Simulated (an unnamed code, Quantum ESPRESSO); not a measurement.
# KBeBr3 (Pm-3m): third-order response

Aim: Raman and infrared lines of KBeBr3 (Pm-3m).

Calculated with Quantum ESPRESSO 8.0 development, patched; DFT LDA, scalar-relativistic, plane waves, PseudoDojo norm-conserving pseudopotentials.

The structure was built from a prototype and need not be the compound's stable phase.

## Step 1: Set-up

It takes space group Pm-3m (No. 221, cubic). The conventional cell has a = 4.675 Å, b = 4.675 Å, c = 4.675 Å, α = 90.00°, β = 90.00°, γ = 90.00°. Nearest to K lie 12 Br at 3.31 Å. Nearest to Be lie 6 Br at 2.34 Å. Br has 2 Be at 2.34 Å and 4 K at 3.31 Å nearest. Farther neighbours and most contacts between anions are not listed.

## Step 2: A first look

Before anything dear is run, a loose run with smearing shows whether this is a metal and how far the cell is from rest.

The input, probe.in:

```
&control
   calculation = 'scf'
   prefix = 'x'
   outdir = './tmp'
   pseudo_dir = './pseudo'
   tprnfor = .true.
   tstress = .true.
   verbosity = 'high'
/
&system
   ibrav = 0
   nat = 5
   ntyp = 3
   ecutwfc = 88.0
   occupations = 'smearing'
   smearing = 'gaussian'
   degauss = 0.01
/
&electrons
   conv_thr = 1.0d-07
   mixing_beta = 0.7
   electron_maxstep = 100
/
ATOMIC_SPECIES
 K      39.0983  K.upf
 Be      9.0122  Be.upf
 Br     79.9040  Br.upf
CELL_PARAMETERS angstrom
     4.675400000    0.000000000    0.000000000
     0.000000000    4.675400000    0.000000000
     0.000000000    0.000000000    4.675400000
ATOMIC_POSITIONS crystal
 K      0.000000000   0.000000000   0.000000000
 Be     0.500000000   0.500000000   0.500000000
 Br     0.500000000   0.500000000   0.000000000
 Br     0.500000000   0.000000000   0.500000000
 Br     0.000000000   0.500000000   0.500000000
K_POINTS automatic
 4 4 4 0 0 0
```

Started as:

```
$ OMP_NUM_THREADS=1 mpirun -n 4 pw.x -nk 4 -in probe.in > probe.out
```

The program printed:

```text
[banners, grids, parts of the stress and lines that vanish by symmetry left out]
Program PWSCF v.8.0dev
     Message from routine setup:
     using ibrav=0 with symmetry is DISCOURAGED, use correct ibrav instead
[...]
kinetic-energy cutoff     =      88.0000  Ry
     charge density cutoff     =     352.0000  Ry
     scf convergence threshold =      1.0E-07
[...]
Exchange-correlation= SLA-PW-NOGX-NOGC
                           (   1   4   0   0   0   0   0)
[...]
48 Sym. Ops., with inversion, found
[...]
(     0          1          0      )
                  (     0          0          1      )
[...]
(  0.0000000  1.0000000  0.0000000 )
                  (  0.0000000  0.0000000  1.0000000 )
[...]
(     0         -1          0      )
                  (     0          0          1      )
[...]
( -1.0000000  0.0000000  0.0000000 )
                  (  0.0000000  1.0000000  0.0000000 )
[...]
number of k points=    10  Gaussian smearing, width (Ry)=  0.0100
[...]
End of self-consistent calculation
[...]
the Fermi energy is     6.6510 ev
!    total energy              =    -182.57962256 Ry
[...]
convergence has been achieved in   7 iterations
[...]
atom    1 type  1   force =     0.00000000    0.00000000    0.00000000
     atom    2 type  2   force =     0.00000000    0.00000000    0.00000000
     atom    3 type  3   force =     0.00000000    0.00000000    0.00000000
     atom    4 type  3   force =     0.00000000    0.00000000    0.00000000
     atom    5 type  3   force =     0.00000000    0.00000000    0.00000000
[...]
Total force =     0.000000     Total SCF correction =     0.000000
[...]
total   stress  (Ry/bohr**3)                   (kbar)     P=       62.86
[...]
XML data file, charge density, pseudopotentials, collected wavefunctions

   JOB DONE.
```

Run time: 9.1 s. Hardware: 4 MPI ranks of Intel Xeon Platinum 8375C at 2.90GHz (Ice Lake), shared host.

Read from the output:

- volume per atom: 20.44 Å³
- pressure: 6.286 GPa
- gap on the k-mesh: 1.150 eV

A gap of 1.1 eV opens on this mesh, so the crystal is taken as an insulator; the start stands at 6.3 GPa.

## Step 3: Relaxation

The relaxation runs at a cutoff a fifth above that of the response, since stress converges more slowly with the basis than frequencies do. Forces and stress are brought to rest with tight thresholds.

The input, relax.in:

```
&control
   calculation = 'vc-relax'
   prefix = 'x'
   outdir = './tmp'
   pseudo_dir = './pseudo'
   tprnfor = .true.
   tstress = .true.
   forc_conv_thr = 2.0d-05
   etot_conv_thr = 1.0d-07
   nstep = 40
/
&system
   ibrav = 0
   nat = 5
   ntyp = 3
   ecutwfc = 106
   occupations = 'fixed'
   nbnd = 19
/
&electrons
   conv_thr = 1.0d-11
   mixing_beta = 0.7
   electron_maxstep = 100
/
&ions
/
&cell
   press_conv_thr = 0.2
/
ATOMIC_SPECIES
 K      39.0983  K.upf
 Be      9.0122  Be.upf
 Br     79.9040  Br.upf
CELL_PARAMETERS angstrom
     4.675400000    0.000000000    0.000000000
     0.000000000    4.675400000    0.000000000
     0.000000000    0.000000000    4.675400000
ATOMIC_POSITIONS crystal
 K      0.000000000   0.000000000   0.000000000
 Be     0.500000000   0.500000000   0.500000000
 Br     0.500000000   0.500000000   0.000000000
 Br     0.500000000   0.000000000   0.500000000
 Br     0.000000000   0.500000000   0.500000000
K_POINTS automatic
 6 6 6 0 0 0
```

Started as:

```
$ OMP_NUM_THREADS=1 mpirun -n 4 pw.x -nk 4 -in relax.in > relax.out
```

The program printed:

```text
[banners, grids, parts of the stress and lines that vanish by symmetry left out]
[banner, memory and clock lines left out]
Program PWSCF v.8.0dev

[...]
kinetic-energy cutoff     =     106.0000  Ry
     charge density cutoff     =     424.0000  Ry
     scf convergence threshold =      1.0E-11
[...]
energy convergence thresh.=      1.0E-07
     force convergence thresh. =      2.0E-05
     press convergence thresh. =      2.0E-01
     Exchange-correlation= SLA-PW-NOGX-NOGC
                           (   1   4   0   0   0   0   0)
[...]
48 Sym. Ops., with inversion, found
[...]
number of k points=    20
[...]
c_bands: 1 eigenvalues not converged on the other pools
[...]
End of self-consistent calculation
[...]
highest occupied, lowest unoccupied level (ev):     6.0606    7.2131
!    total energy              =    -182.57988511 Ry
[...]
convergence has been achieved in  10 iterations
[...]
atom    1 type  1   force =     0.00000000    0.00000000    0.00000000
     atom    2 type  2   force =     0.00000000    0.00000000    0.00000000
     atom    3 type  3   force =     0.00000000    0.00000000    0.00000000
     atom    4 type  3   force =     0.00000000    0.00000000    0.00000000
     atom    5 type  3   force =     0.00000000    0.00000000    0.00000000
     Total force =     0.000000     Total SCF correction =     0.000000
[...]
total   stress  (Ry/bohr**3)                   (kbar)     P=       62.75
[...]
number of bfgs steps    =   0
[...]
CELL_PARAMETERS (angstrom)
[...]
ATOMIC_POSITIONS (crystal)
K                0.0000000000        0.0000000000        0.0000000000
Be               0.5000000000        0.5000000000        0.5000000000
Br               0.5000000000        0.5000000000        0.0000000000
Br               0.5000000000        0.0000000000        0.5000000000
[...]
New effective cutoffs (rho, wfc):  414.91  103.77
[...]
End of self-consistent calculation
[...]
highest occupied, lowest unoccupied level (ev):     5.6345    6.7768
!    total energy              =    -182.58779975 Ry
[...]
convergence has been achieved in   8 iterations
[...]
atom    1 type  1   force =     0.00000000    0.00000000    0.00000000
     atom    2 type  2   force =     0.00000000    0.00000000    0.00000000
     atom    3 type  3   force =     0.00000000    0.00000000    0.00000000
     atom    4 type  3   force =     0.00000000    0.00000000    0.00000000
     atom    5 type  3   force =     0.00000000    0.00000000    0.00000000
     Total force =     0.000000     Total SCF correction =     0.000000
[...]
total   stress  (Ry/bohr**3)                   (kbar)     P=       42.21
[...]
number of bfgs steps    =   1
[...]
CELL_PARAMETERS (angstrom)
[...]
ATOMIC_POSITIONS (crystal)
[...]
New effective cutoffs (rho, wfc):  405.44  101.40
[...]
c_bands: 1 eigenvalues not converged on the other pools
[...]
End of self-consistent calculation
[...]
highest occupied, lowest unoccupied level (ev):     5.1875    6.3087
!    total energy              =    -182.59328236 Ry
[...]
convergence has been achieved in   9 iterations
[...]
atom    1 type  1   force =     0.00000000    0.00000000    0.00000000
     atom    2 type  2   force =     0.00000000    0.00000000    0.00000000
[...]
number of bfgs steps    =   3
[...]
CELL_PARAMETERS (angstrom)
[...]
ATOMIC_POSITIONS (crystal)
[...]
New effective cutoffs (rho, wfc):  392.84   98.25
[...]
End of self-consistent calculation
[...]
highest occupied, lowest unoccupied level (ev):     4.6031    5.6795
!    total energy              =    -182.59595002 Ry
[...]
convergence has been achieved in   7 iterations
[...]
Total force =     0.000000     Total SCF correction =     0.000000
[...]
total   stress  (Ry/bohr**3)                   (kbar)     P=        0.20
[...]
number of bfgs steps    =   4
[...]
CELL_PARAMETERS (angstrom)
[...]
ATOMIC_POSITIONS (crystal)
[...]
New effective cutoffs (rho, wfc):  392.71   98.22
[...]
End of self-consistent calculation
[...]
highest occupied, lowest unoccupied level (ev):     4.5974    5.6732
!    total energy              =    -182.59595028 Ry
[...]
convergence has been achieved in   6 iterations
[...]
Total force =     0.000000     Total SCF correction =     0.000000
[...]
total   stress  (Ry/bohr**3)                   (kbar)     P=        0.00
[...]
number of bfgs steps    =   5
[...]
small trust_radius: resetting bfgs history
[...]
CELL_PARAMETERS (angstrom)
[...]
ATOMIC_POSITIONS (crystal)
[...]
New effective cutoffs (rho, wfc):  392.71   98.22
[...]
End of self-consistent calculation
[...]
highest occupied, lowest unoccupied level (ev):     4.5974    5.6732
!    total energy              =    -182.59595028 Ry
[...]
convergence has been achieved in   2 iterations
[...]
atom    3 type  3   force =     0.00000000    0.00000000    0.00000000
     atom    4 type  3   force =     0.00000000    0.00000000    0.00000000
     atom    5 type  3   force =     0.00000000    0.00000000    0.00000000
     Total force =     0.000000     Total SCF correction =     0.000000
[...]
total   stress  (Ry/bohr**3)                   (kbar)     P=        0.00
[...]
bfgs converged in   7 scf cycles and   6 bfgs steps
[...]
End of BFGS Geometry Optimization
     Final enthalpy           =    -182.5959502782 Ry
     File ./tmp/x.bfgs deleted, as requested
[...]
CELL_PARAMETERS (angstrom)
[...]
ATOMIC_POSITIONS (crystal)
[...]
Br               0.5000000000        0.0000000000        0.5000000000
Br               0.0000000000        0.5000000000        0.5000000000
[...]
Final scf calculation at the relaxed structure.
[...]
kinetic-energy cutoff     =     106.0000  Ry
     charge density cutoff     =     424.0000  Ry
     scf convergence threshold =      1.0E-13
[...]
press convergence thresh. =      2.0E-01
     Exchange-correlation= SLA-PW-NOGX-NOGC
                           (   1   4   0   0   0   0   0)
[...]
48 Sym. Ops., with inversion, found
[...]
number of k points=    20
[...]
c_bands: 2 eigenvalues not converged on the other pools
[...]
End of self-consistent calculation
[...]
highest occupied, lowest unoccupied level (ev):     4.5974    5.6732
!    total energy              =    -182.59596202 Ry
[...]
convergence has been achieved in  11 iterations
[...]
atom    1 type  1   force =     0.00000000    0.00000000    0.00000000
     atom    2 type  2   force =     0.00000000    0.00000000    0.00000000
     atom    3 type  3   force =     0.00000000    0.00000000    0.00000000
     atom    4 type  3   force =     0.00000000    0.00000000    0.00000000
     atom    5 type  3   force =     0.00000000    0.00000000    0.00000000
     Total force =     0.000000     Total SCF correction =     0.000000
[...]
total   stress  (Ry/bohr**3)                   (kbar)     P=       -0.00
[...]
XML data file, charge density, pseudopotentials, collected wavefunctions
```

Run time: 2.1 min. Hardware: 4 MPI ranks.

Step by step:

| step | energy less that of the first step (eV) | largest force (eV/Å) | pressure (GPa) | volume (Å³) |
| --- | --- | --- | --- | --- |
| 1 | 0.0000 | 0.0000 | 6.28 | 102.20 |
| 2 | -0.1077 | 0.0000 | 4.22 | 105.51 |
| 3 | -0.1823 | 0.0000 | 2.27 | 109.22 |
| 4 | -0.2180 | 0.0000 | 0.26 | 113.88 |
| 5 | -0.2186 | 0.0000 | 0.02 | 114.52 |
| 6 | -0.2186 | 0.0000 | 0.00 | 114.58 |
| 7 | -0.2186 | 0.0000 | 0.00 | 114.58 |
| 8 | -0.2187 | 0.0000 | 0.00 | 114.58 |

| conventional cell, symmetrised | before | after | change |
| --- | --- | --- | --- |
| a (Å) | 4.675 | 4.857 | +3.9 % |
| b (Å) | 4.675 | 4.857 | +3.9 % |
| c (Å) | 4.675 | 4.857 | +3.9 % |
| volume (Å³/atom) | 20.44 | 22.92 | +12.1 % |

The relaxed structure:

```cif
data_structure
_symmetry_space_group_name_H-M 'P 1'
_symmetry_Int_Tables_number 1
_cell_length_a 4.8570
_cell_length_b 4.8570
_cell_length_c 4.8570
_cell_angle_alpha 90.000
_cell_angle_beta 90.000
_cell_angle_gamma 90.000
_cell_volume 114.58
loop_
_atom_site_label
_atom_site_type_symbol
_atom_site_fract_x
_atom_site_fract_y
_atom_site_fract_z
_atom_site_occupancy
K1 K 0.00000 0.00000 0.00000 1
Be2 Be 0.50000 0.50000 0.50000 1
Br3 Br 0.50000 0.50000 0.00000 1
Br4 Br 0.50000 0.00000 0.50000 1
Br5 Br 0.00000 0.50000 0.50000 1
```

The last row of the table of steps is pw.x's closing run on a basis chosen anew for the final cell, so its energy can jump.

Numbers from this step:

| Quantity | Value |
| --- | --- |
| volume per atom | 22.92 Å³ |
| pressure | 0 GPa |
| gap on the k-mesh | 1.076 eV |

The volume changes by +12.1 % from the cell with which this run began.

## Step 4: Self-consistent run for the response

Perturbation theory inherits every error of the wavefunctions, so the threshold is set near the limit of the arithmetic. With a gap, occupations are fixed, which also allows the response to an electric field.

The input, scf.in:

```
&control
   calculation = 'scf'
   prefix = 'x'
   outdir = './tmp'
   pseudo_dir = './pseudo'
   tprnfor = .true.
   tstress = .true.
/
&system
   ibrav = 0
   nat = 5
   ntyp = 3
   ecutwfc = 88.0
   occupations = 'fixed'
   nbnd = 19
/
&electrons
   conv_thr = 1.0d-12
   mixing_beta = 0.7
   electron_maxstep = 100
/
ATOMIC_SPECIES
 K      39.0983  K.upf
 Be      9.0122  Be.upf
 Br     79.9040  Br.upf
CELL_PARAMETERS angstrom
     4.856975942    0.000000000    0.000000000
     0.000000000    4.856975942    0.000000000
     0.000000000    0.000000000    4.856975942
ATOMIC_POSITIONS crystal
 K      0.000000000   0.000000000   0.000000000
 Be     0.500000000   0.500000000   0.500000000
 Br     0.500000000   0.500000000   0.000000000
 Br     0.500000000   0.000000000   0.500000000
 Br     0.000000000   0.500000000   0.500000000
K_POINTS automatic
 6 6 6 0 0 0
```

Started as:

```
$ OMP_NUM_THREADS=1 mpirun -n 4 pw.x -nk 4 -in scf.in > scf.out
```

The program printed:

```text
[banners, grids, parts of the stress and lines that vanish by symmetry left out]
[banner, memory and clock lines left out]
Program PWSCF v.8.0dev

[...]
kinetic-energy cutoff     =      88.0000  Ry
     charge density cutoff     =     352.0000  Ry
     scf convergence threshold =      1.0E-12
[...]
Exchange-correlation= SLA-PW-NOGX-NOGC
                           (   1   4   0   0   0   0   0)
[...]
48 Sym. Ops., with inversion, found
[...]
number of k points=    20
[...]
c_bands: 2 eigenvalues not converged on the other pools
[...]
End of self-consistent calculation
[...]
highest occupied, lowest unoccupied level (ev):     4.5974    5.6733
!    total energy              =    -182.59593114 Ry
[...]
convergence has been achieved in  11 iterations
[...]
atom    1 type  1   force =     0.00000000    0.00000000    0.00000000
     atom    2 type  2   force =     0.00000000    0.00000000    0.00000000
     atom    3 type  3   force =     0.00000000    0.00000000    0.00000000
     atom    4 type  3   force =     0.00000000    0.00000000    0.00000000
     atom    5 type  3   force =     0.00000000    0.00000000    0.00000000
     Total force =     0.000000     Total SCF correction =     0.000000
[...]
total   stress  (Ry/bohr**3)                   (kbar)     P=       -0.02
[...]
XML data file, charge density, pseudopotentials, collected wavefunctions
```

Wall time 24 s (4 MPI ranks).

Numbers from this step:

```
pressure : -0.002 GPa
```

The cell stands at -0.002 GPa, close enough for phonons.

(Continued in part 2 of 3.)

[Host names and launcher messages were left out of these logs when they were recorded.]

[Logs are printed without paths, hosts, clocks, repeated set-up lines and the standing remarks that a program may print on its own settings, such as how far it seeks lower states.]

[Hosts, paths, dates, database ids (printed as entryN), source tags and the programs' standing remarks are cut or masked in the printed files.]
